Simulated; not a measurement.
# NaP3 (built on the sites of a database entry of NaN3), mode at q = (-0.5, -0.5, -0.5) of 216.8i cm⁻¹, pattern of space group no. 139: energy from the parent against largest atomic shift, fitted and tested on a withheld row

System: NaP3 (built on the sites of a database entry of NaN3), mode at q = (-0.5, -0.5, -0.5) of 216.8i cm⁻¹, pattern of space group no. 139, 2 Na and 6 P in the cell. Cell as run: a = 5.597, b = 5.597, c = 5.597 Å, angles 90.0, 60.0, 60.0°, 8 atoms. From the study “NaP3 (built on the sites of a database entry of NaN3): a soft mode frozen in”.

Method: DFT PBEsol, scalar-relativistic, plane waves, PAW. Settings shared by all rows: cutoff 420 eV, Methfessel-Paxton occupations, smearing width 0.2 eV. Each path keeps the symmetry of its pattern, so a lower phase may lie along a pattern not tried. The starting cell was built on a prototype and not taken from a measurement, so the phase need not exist.

Computed values, one withheld:

```
largest atomic shift (Å)  energy from the parent (meV/atom)
                       0                                0.0
                    0.04                               -1.8
                    0.08                               -7.7
                    0.14                              -24.6
                    0.22                              -54.0
                    0.32                              -83.8
                    0.45                                  ?
                     0.6                              230.9
```

**Question.** Choose a law, fit it, and give the withheld energy from the parent (largest atomic shift = 0.45 Å).

**Law.** Measured from the parent, where it is zero, the energy is expanded in even powers of the amplitude, as for a mode whose two signs are alike. In symbols, E = c2 u² + c4 u⁴ + c6 u⁶, with energy from the parent in meV/atom.

**Fit.** Least squares on 6 rows gives c2 = -1363.97, c4 = 5221.65 and c6 = 968.917.

| largest atomic shift (Å) | computed | fit | computed − fit |
| --- | --- | --- | --- |
| 0.04 | -1.8 | -2.17 | 0.37 |
| 0.08 | -7.7 | -8.52 | 0.82 |
| 0.14 | -24.6 | -24.72 | 0.12 |
| 0.22 | -54.0 | -53.67 | -0.33 |
| 0.32 | -83.8 | -83.88 | 0.08 |
| 0.6 | 230.9 | 230.90 | 0.00 |

The quadratic term is negative, so the parent is unstable along this mode; the fit's minimum lies at u = 0.355 Å, 87 meV/atom down.

**Prediction.** At largest atomic shift = 0.45 Å the law predicts -54.04 meV/atom. The computed value is -57.9 meV/atom, 3.86 below the prediction (7.1 % of it). The row lies between fitted rows, so this is an interpolation. The miss is 9.8 times the rms residual of the fit, 0.39.

Measured cost of this study's runs, whether or not they are used above (PBEsol, NaP3, cutoff 420 eV), all on 8 threads of Arm Neoverse V2, shared host:

| run | atoms | k-mesh | q-mesh | runs | wall time |
| --- | --- | --- | --- | --- | --- |
| SCF | 4 | 6×6×6 | – | 1 | 0.29 s |
| cell relaxation | 4 | 6×6×6 | – | 1 | 1.6 s |
| cell relaxation | 4 | 10×10×10 | – | 1 | 1.5 s |
| cell relaxation | 4 | 12×12×12 | – | 1 | 2 s |
| SCF | 4 | 12×12×12 | – | 1 | 0.75 s |
| DFPT phonons | 4 | 12×12×12 | – | 1 | 15 s |
| DFPT phonons | 4 | 12×12×12 | 4×4×4 | 1 | 6 min |
| SCF | 16 | 10×6×4 | – | 9 | 7.5 to 11 s each |
| cell relaxation | 16 | 10×6×4 | – | 1 | 5.6 min |
| SCF | 8 | 10×10×10 | – | 8 | 1.3 to 2.9 s each |

[Logs are printed without paths, hosts, clocks, repeated set-up lines and the standing remarks that a program may print on its own settings, such as how far it seeks lower states.]

[Hosts, paths, dates, database ids (printed as entryN), source tags and the programs' standing remarks are cut or masked in the printed files.]
